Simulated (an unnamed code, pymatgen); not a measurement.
**ZnPIrO: calculated diffraction lines**

Space group R-3m (no. 166), a = 3.8342 Å, c = 25.2342 Å.

```csv
site,atom,x,y,z
6c,Ir,2/3,1/3,0.7246
6c,Zn,0,0,0.8050
6c,P,0,0,0.9107
6c,O,1/3,2/3,0.9744
```

The structure is made up (other elements in a known structure type) and was relaxed with DFT (PBE) in that symmetry; it need not be stable.

Q: Which lines appear with neutrons of λ = 1.909 Å (absorption by Ir left out) between 5° and 85°, and how strong are they (lines of intensity 2 or more; isotropic B of 0.65 Å² (Ir), 1.12 Å² (Zn), 1.49 Å² (P) and 1.75 Å² (O))?

| 2θ (°) | d (Å) | I | hkl |
| --- | --- | --- | --- |
| 13.032 | 8.4114 | 18.2 | 003 |
| 26.236 | 4.2057 | 5.7 | 006 |
| 33.708 | 3.2921 | 6.8 | 101 |
| 34.584 | 3.2112 | 6.9 | 012 |
| 37.912 | 2.9383 | 40.5 | 104 |
| 39.806 | 2.8038 | 6.4 | 009 |
| 40.253 | 2.7740 | 9.1 | 015 |
| 46.011 | 2.4423 | 5.2 | 107 |
| 49.338 | 2.2869 | 3.8 | 018 |
| 56.730 | 2.0091 | 82.3 | 1 0 10 |
| 59.720 | 1.9171 | 100.0 | 110 |
| 61.415 | 1.8692 | 5.3 | 113 |
| 66.347 | 1.7444 | 6.3 | 116 |
| 69.443 | 1.6758 | 15.1 | 1 0 13 |
| 72.952 | 1.6056 | 12.8 | 024 |
| 74.105 | 1.5841 | 17.5 | 0 1 14 |
| 74.191 | 1.5825 | 13.6 | 119 |
| 74.489 | 1.5771 | 3.7 | 205 |
| 78.537 | 1.5080 | 2.1 | 027 |
| 84.712 | 1.4167 | 2.8 | 1 1 12 |

The strongest lines are 110 at 59.72°, 1 0 10 at 56.73° and 104 at 37.91°. These are simulated lines (pymatgen; kinematic powder neutron diffraction, constant wavelength, bound coherent scattering lengths of natural elements, Lorentz factor 1/(sin² θ cos θ), nuclear scattering alone). In this Laue class inequivalent planes fall at the same angle; a line is named by one strong member, which may differ between radiations.

Intensity goes as |F|² × multiplicity × Lorentz factor, with F = Σ b exp(−B s²) × Σ exp 2πi(hx + ky + lz) over the elements, s = sin θ/λ (b in fm):

| hkl | s (Å⁻¹) | Ir: b·T × phase sum | Zn: b·T × phase sum | P: b·T × phase sum | O: b·T × phase sum | abs F | m | L | I |
| --- | --- | --- | --- | --- | --- | --- | --- | --- | --- |
| 110 | 0.261 | 10.14 × (6.00) | 5.26 × (6.00) | 4.64 × (6.00) | 5.15 × (6.00) | 151.2 | 6 | 4.7 | 100.0 |
| 107 | 0.205 | 10.32 × (-0.43) | 5.42 × (-3.96) | 4.82 × (-4.25) | 5.39 × (3.39) | 28.0 | 6 | 7.1 | 5.3 |
| 1 0 13 | 0.298 | 10.00 × (5.14) | 5.14 × (-5.86) | 4.49 × (3.20) | 4.97 × (6.00) | 65.5 | 6 | 3.8 | 15.1 |

For 110, |F| is 100 % of what all atoms in phase would give; for 107 it is 18 %.

Measured cost of the runs behind these results (ZnPIrO), all on 4 threads of Intel Xeon 6975P-C (Granite Rapids), shared host:

| program | run | level | atoms | k-mesh | cutoff | wall time |
| --- | --- | --- | --- | --- | --- | --- |
| pymatgen | neutron powder pattern | – | – | – | – | 2.4 s |
| unnamed code | cell relaxation | PBE | 8 | 8×8×8 | 420 eV | 58 s |

[Logs are printed without paths, hosts, clocks, repeated set-up lines and the standing remarks that a program may print on its own settings, such as how far it seeks lower states.]

[A formula made up here can match a known compound.]
